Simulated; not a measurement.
# I(V) of Ir(111) / 4.0 Å vacuum / Rh(111)

Wanted: I(V), the biased transmission and the potential profile of Ir(111) / 4.0 Å vacuum / Rh(111).

Calculated with an electronic-structure code; plane-wave DFT, PBEsol, PAW files; density and current solved under bias between two reservoirs (Landauer), atoms on ideal sites; PAW set soft_1.

## Step 1: Starting point

The cell holds 23 atoms: 11 Ir and 12 Rh. Its edges and angles: a = 2.715 Å, b = 2.715 Å, c = 63.865 Å, α = 90.0°, β = 90.0°, γ = 120.0°. It derives from Ir and Rh. Regions: left lead, 11 atoms (11 Ir); right lead, 12 atoms (12 Rh). Vacuum lies along c.

## Step 2: Under bias

The density is solved on a 8×8 mesh with one point along the slab's normal, since vacuum closes the cell; the transmission takes a finer 18×18 mesh, because tunnelling weighs small parts of the zone. The current is taken at 300 K, and the energy step of 0.036 eV resolves that Fermi function; the density is filled with the wider smearing of 0.1 eV, which the coarser mesh needs. The outer part of each lead acts as a reservoir. Both signs of the bias are run because the two electrodes differ.

input.yaml

```yaml
crystal:
  lattice:
    - [2.7148657757, 0.0, 0.0]
    - [-1.3574328878, 2.3511427296, 0.0]
    - [0.0, 0.0, 63.8651614766]
  atoms:
    - { symbol: Ir, position: [0.0, 0.0, 0.1096059235] }
    - { symbol: Ir, position: [0.3333333333, 0.6666666667, 0.1443146531] }
    - { symbol: Ir, position: [0.6666666667, 0.3333333333, 0.1790233827] }
    - { symbol: Ir, position: [0.0, 0.0, 0.2137321124] }
    - { symbol: Ir, position: [0.3333333333, 0.6666666667, 0.248440842] }
    - { symbol: Ir, position: [0.6666666667, 0.3333333333, 0.2831495717] }
    - { symbol: Ir, position: [0.0, 0.0, 0.3178583013] }
    - { symbol: Ir, position: [0.3333333333, 0.6666666667, 0.352567031] }
    - { symbol: Ir, position: [0.6666666667, 0.3333333333, 0.3872757606] }
    - { symbol: Ir, position: [0.0, 0.0, 0.4219844903] }
    - { symbol: Ir, position: [0.3333333333, 0.6666666667, 0.4566932199] }
    - { symbol: Rh, position: [0.0, 0.0, 0.5193251762] }
    - { symbol: Rh, position: [0.3333333333, 0.6666666667, 0.5530587126] }
    - { symbol: Rh, position: [0.6666666667, 0.3333333333, 0.586792249] }
    - { symbol: Rh, position: [0.0, 0.0, 0.6205257854] }
    - { symbol: Rh, position: [0.3333333333, 0.6666666667, 0.6542593218] }
    - { symbol: Rh, position: [0.6666666667, 0.3333333333, 0.6879928582] }
    - { symbol: Rh, position: [0.0, 0.0, 0.7217263946] }
    - { symbol: Rh, position: [0.3333333333, 0.6666666667, 0.755459931] }
    - { symbol: Rh, position: [0.6666666667, 0.3333333333, 0.7891934674] }
    - { symbol: Rh, position: [0.0, 0.0, 0.8229270038] }
    - { symbol: Rh, position: [0.3333333333, 0.6666666667, 0.8566605402] }
    - { symbol: Rh, position: [0.6666666667, 0.3333333333, 0.8903940765] }
kpoints:
  mp_grid: { grid: [8, 8, 1] }
hamiltonian:
  xc: pbesol
  pseudopotentials: { kind: paw, paw: { folder: soft_1 }, xc_functional: pbe }
scf:
  occupations: { method: fermi_dirac, width: 0.1 }
  max_iter: 80
output:
  current_voltage:
    leads: [[4, 5], [16, 17]]
    bias: [0.3, -0.3, 0.6, -0.6]
    kmesh: [18, 18]
    de: 0.036
    electrode_ends: [10, 11]
  write_potential: true
  write_density: true
  volumetric_format: npy
  elf: true
```

Command:

```bash
$ dft run input.yaml --threads 4 --pin off --max-ram 15360MiB --backend cpu --events-out ev --progress --plain --runs-dir out
```

Numbers of over 12 decimals in the logs are rounded to 6 here.

Output:

```text
Engine: dft, aarch64-unknown-linux-gnu
Pseudopotentials: kind: paw
Pseudopotential: Ir, paw, valence charge 17, recommended cutoff 420 eV (normal), soft_1/Ir.paw
Pseudopotential: Rh, paw, valence charge 17, recommended cutoff 420 eV (normal), soft_1/Rh.paw
Functional definition: PBEsol
  exchange = pbesol_x
  correlation = pbesol_c
Crystal: 23 atoms, lattice volume = 407.654 Å³
Basis set: ecut = 420 eV, 8031 PW (Γ)
Bands: 235, of which v1, the nominal top of the filled ones, is band 196 counted from 1 (195 counted from 0)
Symmetry: 6 space group operations
Space group: P3m1 (ITA 156), of the structure as read, at distance tolerance 7.4e-5 Å
k-points: 10 of 64 (time reversal used)
Non-local potential: Ir, projectors of the file, l = 0: 3, l = 1: 2, l = 2: 2, l = 3: 1
Non-local potential: Rh, projectors of the file, l = 0: 3, l = 1: 2, l = 2: 2, l = 3: 1
PAW form: soft (Blöchl's): semilocal exchange-correlation on the pseudo side does not see the compensation charge
PAW frozen core: Ir, regenerated for the run's functional, and the local potential with it (the file was generated under x = pbe(κ = 0.804, μ = 0.219515), c = pbe(β = 0.066725))
PAW frozen core: Rh, regenerated for the run's functional, and the local potential with it (the file was generated under x = pbe(κ = 0.804, μ = 0.219515), c = pbe(β = 0.066725))
PAW one-centre angular grid: Ir, 590 points (default); XC on 64 Gauss nodes
PAW one-centre angular grid: Rh, 590 points (default); XC on 64 Gauss nodes
Initial wavefunctions: pseudopotential atomic-orbital guess
Functional: x = pbesol(κ = 0.804, μ = 0.123457), c = pbesol(β = 0.046)
SCF iter   1: F=—  HF=-205876.857249 eV  |F-HF|=—  |Δ(HF+E_count)|=         —  Δρ=1.12e-1  dr2=3.14e3  ethr=3.10e-3  ⟨swp⟩=6.7  Hψ=8568  notcnv=0  defer=38
preconditioner: auto → LDOS  [metal: Δε(μ)=0.018 eV  Ē_g=6.507 eV  σ=0.100 eV  W_gap=0.04  n_scr=108 (ndim 8)  ℏωp=26.5 eV  f_vac=0.185  D(μ)=25.50/eV (n_scr^D=314)  β→1.0]
SCF iter   2: F=—  HF=-205879.552659 eV  |F-HF|=—  |Δ(HF+E_count)|=    2.70e0  Δρ=1.21e-1  dr2=1.07e3  ethr=3.10e-3  ⟨swp⟩=3.0  Hψ=6001  notcnv=0  defer=82
SCF iter   3: F=—  HF=-205866.596527 eV  |F-HF|=—  |Δ(HF+E_count)|=    1.30e1  Δρ=1.78e-2  dr2=4.88e1  ethr=3.10e-3  ⟨swp⟩=2.4  Hψ=5255  notcnv=0  defer=101
SCF iter   4: F=—  HF=-205866.346318 eV  |F-HF|=—  |Δ(HF+E_count)|=   2.50e-1  Δρ=2.54e-3  dr2=1.65e-1  ethr=3.10e-3  ⟨swp⟩=2.1  Hψ=3010  notcnv=0  defer=94
SCF iter   5: F=—  HF=-205866.318158 eV  |F-HF|=—  |Δ(HF+E_count)|=   2.82e-2  Δρ=1.48e-3  dr2=2.18e-1  ethr=4.23e-5  ⟨swp⟩=3.0  Hψ=3816  notcnv=0  defer=97
SCF iter   6: F=—  HF=-205866.316003 eV  |F-HF|=—  |Δ(HF+E_count)|=   2.16e-3  Δρ=3.22e-4  dr2=1.94e-2  ethr=4.23e-5  ⟨swp⟩=1.3  Hψ=2283  notcnv=0  defer=97
SCF iter   7: F=—  HF=-205866.316430 eV  |F-HF|=—  |Δ(HF+E_count)|=   4.27e-4  Δρ=1.75e-4  dr2=9.51e-4  ethr=4.95e-6  ⟨swp⟩=1.6  Hψ=2438  notcnv=0  defer=97
SCF iter   8: F=—  HF=-205866.316466 eV  |F-HF|=—  |Δ(HF+E_count)|=   3.63e-5  Δρ=8.37e-5  dr2=1.85e-4  ethr=2.43e-7  ⟨swp⟩=2.0  Hψ=3241  notcnv=0  defer=97
SCF iter   9: F=—  HF=-205866.316470 eV  |F-HF|=—  |Δ(HF+E_count)|=   4.22e-6  Δρ=2.78e-5  dr2=1.66e-5  ethr=4.73e-8  ⟨swp⟩=2.0  Hψ=3242  notcnv=0  defer=97
SCF iter  10: F=—  HF=-205866.317537 eV  |F-HF|=—  |Δ(HF+E_count)|=   1.07e-3  Δρ=2.24e-5  dr2=5.35e-6  ethr=4.25e-9  ⟨swp⟩=2.9  Hψ=3988  notcnv=0  defer=97
SCF iter  11: F=—  HF=-205866.317536 eV  |F-HF|=—  |Δ(HF+E_count)|=   1.22e-6  Δρ=4.63e-6  dr2=4.73e-7  ethr=1.37e-9  ⟨swp⟩=2.4  Hψ=3568  notcnv=0  defer=97
SCF iter  12: F=-205866.317536 eV  HF=-205866.317536 eV  |F-HF|=4.21e-8  |Δ(HF+E_count)|=   1.27e-8  Δρ=1.51e-6  dr2=5.19e-8  ethr=2.56e-11  ⟨swp⟩=11.9  Hψ=7281  notcnv=0
SCF 1 converged in 12 iterations: F = -205866.317536 eV  dr2 = 5.19e-8
  greatest PAW one-centre occupation: 1.000 electrons in one spin orbital (limit 2), on the Ir atom at site 2 (counted from 0), in its partial waves of l = 0
bias +0 V, iteration  1: dr2 4.80e-2 eV, mean Fermi level 17.6307 eV
bias +0 V, iteration  2: dr2 2.67e-3 eV, mean Fermi level 17.6342 eV
bias +0 V, iteration  3: dr2 1.04e-3 eV, mean Fermi level 17.6325 eV
bias +0 V, iteration  4: dr2 7.81e-5 eV, mean Fermi level 17.6330 eV
bias +0 V, iteration  5: dr2 8.22e-6 eV, mean Fermi level 17.6333 eV
bias +0 V, iteration  6: dr2 1.41e-6 eV, mean Fermi level 17.6333 eV
bias +0 V, iteration  7: dr2 8.09e-8 eV, mean Fermi level 17.6333 eV
bias +0.3 V, iteration  1: dr2 5.19e2 eV, mean Fermi level 17.6535 eV
bias +0.3 V, iteration  2: dr2 1.19e2 eV, mean Fermi level 17.6465 eV
bias +0.3 V, iteration  3: dr2 6.42e-2 eV, mean Fermi level 17.6367 eV
bias +0.3 V, iteration  4: dr2 2.09e-3 eV, mean Fermi level 17.6375 eV
bias +0.3 V, iteration  5: dr2 7.26e-5 eV, mean Fermi level 17.6375 eV
bias +0.3 V, iteration  6: dr2 1.87e-5 eV, mean Fermi level 17.6376 eV
bias +0.3 V, iteration  7: dr2 2.74e-6 eV, mean Fermi level 17.6375 eV
bias +0.3 V, iteration  8: dr2 2.75e-7 eV, mean Fermi level 17.6375 eV
bias +0.3 V, iteration  9: dr2 1.91e-8 eV, mean Fermi level 17.6375 eV
bias -0.3 V, iteration  1: dr2 6.01e-2 eV, mean Fermi level 17.6286 eV
bias -0.3 V, iteration  2: dr2 8.06e-3 eV, mean Fermi level 17.6290 eV
bias -0.3 V, iteration  3: dr2 3.44e-4 eV, mean Fermi level 17.6290 eV
bias -0.3 V, iteration  4: dr2 1.14e-5 eV, mean Fermi level 17.6291 eV
bias -0.3 V, iteration  5: dr2 1.70e-6 eV, mean Fermi level 17.6288 eV
bias -0.3 V, iteration  6: dr2 8.85e-8 eV, mean Fermi level 17.6289 eV
bias +0.6 V, iteration  1: dr2 8.08e-1 eV, mean Fermi level 17.6413 eV
bias +0.6 V, iteration  2: dr2 1.47e-2 eV, mean Fermi level 17.6424 eV
bias +0.6 V, iteration  3: dr2 6.80e-4 eV, mean Fermi level 17.6424 eV
bias +0.6 V, iteration  4: dr2 9.91e-5 eV, mean Fermi level 17.6422 eV
bias +0.6 V, iteration  5: dr2 7.92e-5 eV, mean Fermi level 17.6416 eV
bias +0.6 V, iteration  6: dr2 1.34e-6 eV, mean Fermi level 17.6419 eV
bias +0.6 V, iteration  7: dr2 1.47e-7 eV, mean Fermi level 17.6420 eV
bias +0.6 V, iteration  8: dr2 2.93e-8 eV, mean Fermi level 17.6420 eV
bias -0.6 V, iteration  1: dr2 4.43e-1 eV, mean Fermi level 17.6247 eV
bias -0.6 V, iteration  2: dr2 4.87e-2 eV, mean Fermi level 17.6263 eV
bias -0.6 V, iteration  3: dr2 1.86e-3 eV, mean Fermi level 17.6272 eV
bias -0.6 V, iteration  4: dr2 9.21e-5 eV, mean Fermi level 17.6274 eV
bias -0.6 V, iteration  5: dr2 1.10e-4 eV, mean Fermi level 17.6260 eV
bias -0.6 V, iteration  6: dr2 4.64e-6 eV, mean Fermi level 17.6266 eV
bias -0.6 V, iteration  7: dr2 2.02e-7 eV, mean Fermi level 17.6266 eV
bias -0.6 V, iteration  8: dr2 4.06e-8 eV, mean Fermi level 17.6266 eV
transmission: 146 of 1443 steps passed
transmission: 290 of 1443 steps passed
[...]
transmission: 1443 of 1443 steps passed
WARN: The output density's exchange-correlation potential varies sharply where the density is thin. Do not read a vacuum level from v_tot or v_xc, or from such a field of the output density. On a cell that repeats whose density bears no net charge and no dipole along the vacuum's axis use v_es (v_loc + v_h of the components); under efield.dipole_correction with no amplitude use v_es + v_field, which holds any externa [...]
SCF converged after 12 iterations
Free energy (F): -205866.317536 eV
Harris-Foulkes:  -205866.317536 eV  (|F-HF|=4.21e-8)
Internal energy: -205865.215094 eV  (E = F + TS)
E sigma→0 (E₀):  -205865.766315 eV
Entropy (-TS):   -1.102441 eV (-47.932 meV/atom)
Fermi energy:    17.629492 eV
--- Per-component energies (eV) ---
  E_band       = -4394.444094
  E_kinetic    = 12375.023752
  E_local      = -725270.492841  (includes V_loc(G=0)·N_el)
  E_nonlocal   = 5728.971103
  E_hartree    = 357601.045472
  E_xc         = -4920.579225
  E_vxc        = -5843.626174  (∫ρ·V_xc dr)
  E_paw        = -142911.665812  (= ΣΔE_a)
  E_vpaw       = -6586.439785  (= ΣTr[D̂ρ^β])
  E_aug_tail   = 0.004579  (compensation charges beyond the density's cutoff)
  E_ewald      = 291526.244644
  E_core_change = 6.233236  (= ΣΔE_core)
  E_smearing   = -1.102441  (= −TS)
  E_closure    = -0.000000  (closes the sum)
  Σ components = -205866.317536   (vs F -205866.317536, Δ=0.00e0)
--- Band table (eV; the first three rows and the last of 10) ---
  k-point 0: bands = [... 192 lower, 16.5812, 16.5812, 16.5815, 16.5815, 16.5957, 16.5957, 16.6445, 16.6445, ... 35 higher]
  k-point 1: bands = [... 192 lower, 16.2742, 16.2844, 16.4297, 16.4550, 16.5476, 16.5496, 16.5953, 16.6733, ... 35 higher]
  k-point 2: bands = [... 192 lower, 16.4752, 16.5635, 16.6281, 16.6738, 16.7737, 16.7737, 16.8584, 16.9180, ... 35 higher]
  k-point 9: bands = [... 192 lower, 17.8029, 17.8711, 17.9652, 17.9874, 17.9985, 18.0495, 18.0833, 18.1227, ... 35 higher]
--- Current–voltage curve ---
  leads      : [4, 5] from 7.00 to 29.17 and [16, 17] from 33.17 to 56.87 Å, reservoirs outside 21.11 and 41.78
  electrodes : end at 29.17 and 33.17 Å
  density    : 253 bands, filled at a thermal energy of 1.000e-1 eV; current at 300 K
  bias (V)   current (A)   every other point   every other energy   edges, levels   drop (V)   electrons moved   misfit (meV)   iterations
        +0      0.0000e0            0.0000e0             0.0000e0        0.0000e0     +0.000            0.00e0           33.9   7
      +0.3     8.0339e-6           7.4141e-6            8.0362e-6       1.3897e-8     +0.264           4.40e-3           35.6   9
      -0.3    -8.3190e-6          -8.3561e-6           -8.3149e-6       2.4900e-9     -0.259          -4.16e-3           29.9   6
      +0.6     1.6282e-5           1.7066e-5            1.6295e-5       2.7321e-8     +0.536           9.23e-3           37.9   8
      -0.6    -1.6455e-5          -1.6576e-5           -1.6478e-5       3.0121e-8     -0.525          -8.40e-3           31.8   8
  At 0 V the conductance is 2.9980e-5 S, 4.6968e14 S/m².
```

It took 11 min on 4 threads of Arm Neoverse V1, shared host; peak memory 2.8 GiB; 37 min of CPU time.

This step gave:

```yaml
free_energy: -205866.3175 eV
energy_at_zero_smearing: -205865.7663 eV
fermi_energy: 17.63 eV
conductance_at_0_v: 4.70e14 S/m²
conductance_at_0_v_per_cell: 0.3869 G₀
current_at_0p3_v: 8.03e-6 A
voltage_drop_at_0p3_v: 0.2641 V
current_at_minus_0p3_v: -8.32e-6 A
voltage_drop_at_minus_0p3_v: -0.2593 V
current_at_0p6_v: 1.63e-5 A
voltage_drop_at_0p6_v: 0.5362 V
current_at_minus_0p6_v: -1.65e-5 A
voltage_drop_at_minus_0p6_v: -0.5249 V
cell_area: 6.383 Å²
i_v_at_the_lowest_positive_bias_per_cell: 0.3456 G₀
```

Cell area 6.383 Å². Table of current through one cell, I by bias:

```csv
bias (V),"current through one cell, I (μA)"
-0.600,-16.5
-0.300,-8.32
0.000,0
0.300,8.03
0.600,16.3
```

Curves for up to five of the biases; the window between the two Fermi levels is ±V/2. Table of transmission per spin, zone mean by energy, zero at the mean Fermi level; read off at these points:

```csv
energy (eV),0 V,0.3 V,-0.3 V,0.6 V,-0.6 V
-0.576,-,-,-,0.332,0.333
-0.504,-,-,-,0.331,0.314
-0.468,-,-,-,0.331,0.313
-0.396,-,0.380,0.348,0.330,0.299
-0.360,-,0.377,0.329,0.335,0.295
-0.288,0.375,0.378,0.330,0.374,0.310
-0.216,0.357,0.374,0.355,0.410,0.351
-0.180,0.327,0.382,0.355,0.401,0.369
-0.108,0.330,0.360,0.332,0.424,0.396
-0.072,0.351,0.350,0.359,0.419,0.397
0.000,0.395,0.327,0.348,0.337,0.368
0.036,0.412,0.324,0.345,0.326,0.361
0.072,0.407,0.340,0.353,0.320,0.344
0.108,0.400,0.336,0.393,0.316,0.342
0.180,0.385,0.378,0.380,0.290,0.326
0.216,0.405,0.385,0.368,0.293,0.333
0.288,0.362,0.357,0.353,0.284,0.340
0.360,-,0.325,0.346,0.290,0.340
0.396,-,0.302,0.334,0.267,0.328
0.468,-,-,-,0.257,0.316
0.504,-,-,-,0.236,0.304
0.576,-,-,-,0.233,0.304
```

Open channels of the leads at 0 V, zone mean against energy, zero at the Fermi level:

```csv
energy (eV),channels left,channels right
-0.288,1.45,1.74
-0.252,1.45,1.70
-0.216,1.45,1.69
-0.180,1.41,1.70
-0.144,1.41,1.67
-0.108,1.41,1.67
-0.072,1.49,1.69
-0.036,1.52,1.72
0.000,1.56,1.80
0.036,1.65,1.80
0.072,1.69,1.87
0.108,1.65,1.96
0.144,1.73,1.93
0.180,1.77,1.96
0.216,1.88,2.06
0.252,1.78,1.96
0.288,1.67,2.04
```

Hartree potential energy less that at 0 V, planar mean against z:

```csv
z (Å),0.3 V (eV),-0.3 V (eV),0.6 V (eV),-0.6 V (eV)
0.0,0.00545,-0.00453,0.00921,-0.0124
2.5,0.0758,-0.0748,0.150,-0.154
5.0,0.142,-0.141,0.283,-0.286
7.5,0.154,-0.154,0.308,-0.305
10.0,0.153,-0.153,0.307,-0.304
12.5,0.150,-0.149,0.300,-0.296
15.0,0.145,-0.143,0.291,-0.286
17.5,0.142,-0.140,0.285,-0.279
20.0,0.139,-0.133,0.282,-0.270
22.5,0.144,-0.141,0.292,-0.283
25.0,0.138,-0.131,0.280,-0.261
27.5,0.126,-0.119,0.259,-0.244
30.0,0.110,-0.110,0.226,-0.226
32.5,-0.122,0.113,-0.249,0.218
35.0,-0.133,0.129,-0.269,0.262
37.5,-0.137,0.136,-0.273,0.272
40.0,-0.130,0.129,-0.265,0.263
42.5,-0.126,0.125,-0.255,0.254
45.0,-0.127,0.125,-0.258,0.254
47.5,-0.133,0.132,-0.270,0.267
50.0,-0.141,0.140,-0.283,0.283
52.5,-0.145,0.145,-0.290,0.292
55.0,-0.146,0.145,-0.291,0.293
57.5,-0.146,0.146,-0.291,0.293
60.0,-0.103,0.103,-0.207,0.205
62.5,-0.0329,0.0338,-0.0677,0.0647
```

Valence density in the ca plane at fractional y = 0.667, with atoms of Ir and Rh within 0.2 Å of it. It is the smooth field of the valence electrons, not physical close to the nuclei.

Ten steps, logarithmic in the rise over the least value, from '0' (0 e/Å³) to '9' (12 e/Å³), each cell a mean:
```
22356543356542233321000012455422233223455333
22356543346542233321000012455422233223465433
32345432344432345542100002344323455322344322
53233322233323468763100001233224788632233222
63222221122223589974100001122235899742222111
63222221122223589974100001222235899742222111
53233322233323478863100001233224788632232222
32344432344432346542100002344323455422344322
```
Columns run along c (16.0 Å, from fractional 0.36 to 0.61 of the cell), rows up along a (2.7 Å). Atoms in or near the plane, at fractional coordinates: Ir at (0.46, 0.33), Rh at (0.55, 0.33).

ELF in the ca plane at fractional y = 0.667, with atoms of Ir and Rh within 0.2 Å of it. It is the smooth field of the valence electrons, not physical close to the nuclei.

Ten even steps from '0' (0.06) to '9' (0.74), each cell a mean:
```
33355434345532333433200012354322222222454222
33355434345532333443200012354322222222454222
33334433334433334443200012333222344222333222
43333322233333467763200012222223687522222222
53333321123333476674100012332324899732322211
53333321123333476674100012332324899732322211
53333322233333467763200012222223688522222222
33334333334333345542200012333222354322233222
```
Columns run along c (16.0 Å, from fractional 0.36 to 0.61 of the cell), rows up along a (2.7 Å). Atoms in or near the plane, at fractional coordinates: Ir at (0.46, 0.33), Rh at (0.55, 0.33).

Electrostatic potential energy in the ca plane at fractional y = 0.667, with atoms of Ir and Rh within 0.2 Å of it. With pseudopotentials it is smooth inside the atoms' cores, unlike the true potential.

Values in eV, 5 rows by 16 columns, each cell a mean:
```
 16 -10   8  -5   2  16  16  22  22   6  -3  18  16  14  -9  13
 14   0  12   4   8   7   1  21  22  12   6  12  -1  15   1  16
  3  15  18  16  16 -21 -36  17  22  19  17  -9 -41  12  16  20
  0  17  19  18  17 -26 -41  16  23  20  18 -13 -46  10  18  20
 11   7  15   9  11  -2 -12  20  22  14  10   6 -15  15   9  17
```
Columns run along c (16.0 Å, from fractional 0.36 to 0.61 of the cell; values clipped at the 3rd and 97th percentile), rows up along a (2.7 Å). Atoms in or near the plane, at fractional coordinates: Ir at (0.46, 0.33), Rh at (0.55, 0.33).

The biased cycles converged, and the potential of a lead differs from one period to the next by at most 38 meV, within some hundredths of an eV as wanted.

By hand: at 0.6 V the transmission averages 0.350 per spin between −V/2 and V/2, so I ≈ G0 T V = 7.748×10⁻⁵ S × 0.350 × 0.6 V = 1.6e-5 A, against 1.6e-5 A from the program's sum.

## Step 3: Differences of the sweep

This step: plane-wave DFT, PBEsol, PAW files; density and current solved under bias between two reservoirs (Landauer), differences of the sweep; PAW set soft_1.

dI/dV by differences against bias:

```csv
bias (V),dI/dV by differences (G0 a cell)
-0.450,0.350
-0.150,0.358
0.150,0.346
0.450,0.355
```

Rectification, by row:

```csv
|V| (V),I(+V) / |I(-V)|
0.3,0.9657
0.6,0.9895
```

## Step 4: What came out

```json
{
  "conductance at 0 V": "4.7e14 S/m²",
  "current density at -0.6 V": "-2.58e14 A/m²",
  "current density at -0.3 V": "-1.30e14 A/m²",
  "current density at 0.3 V": "1.26e14 A/m²",
  "current density at 0.6 V": "2.55e14 A/m²",
  "voltage drop at 0.6 V": "0.536 V"
}
```

In words: The junction passes 2.6e14 A/m² at 0.6 V and has a conductance of 4.7e14 S/m² at 0 V. With 0.39 G0 per surface cell the junction lies between tunnelling and contact. 89.4 % of the bias falls between the cuts in the two leads at 0.6 V, the rest at the reservoirs. From 0.3 to 0.6 V in size, I/V changes by a factor of 1.0 on the positive branch (near linear) and 0.99 on the negative one (near linear). At ±0.6 V the two directions differ by 1.1 % (3.0 % on the half mesh), too little to show a rectification. On every other k-point the current differs by up to 7.7 % (at 0.3 V), a sign, though no proof, that the mesh serves. Spin-orbit coupling is left out, which matters for Ir. Rh(111) is stretched by 0.95 % in plane to fit Ir(111), at its own atomic volume.

[Logs are printed without paths, hosts, clocks, repeated set-up lines and the standing remarks that a program may print on its own settings, such as how far it seeks lower states.]

[Hosts, paths, dates, database ids (printed as entryN), source tags and the programs' standing remarks are cut or masked in the printed files.]
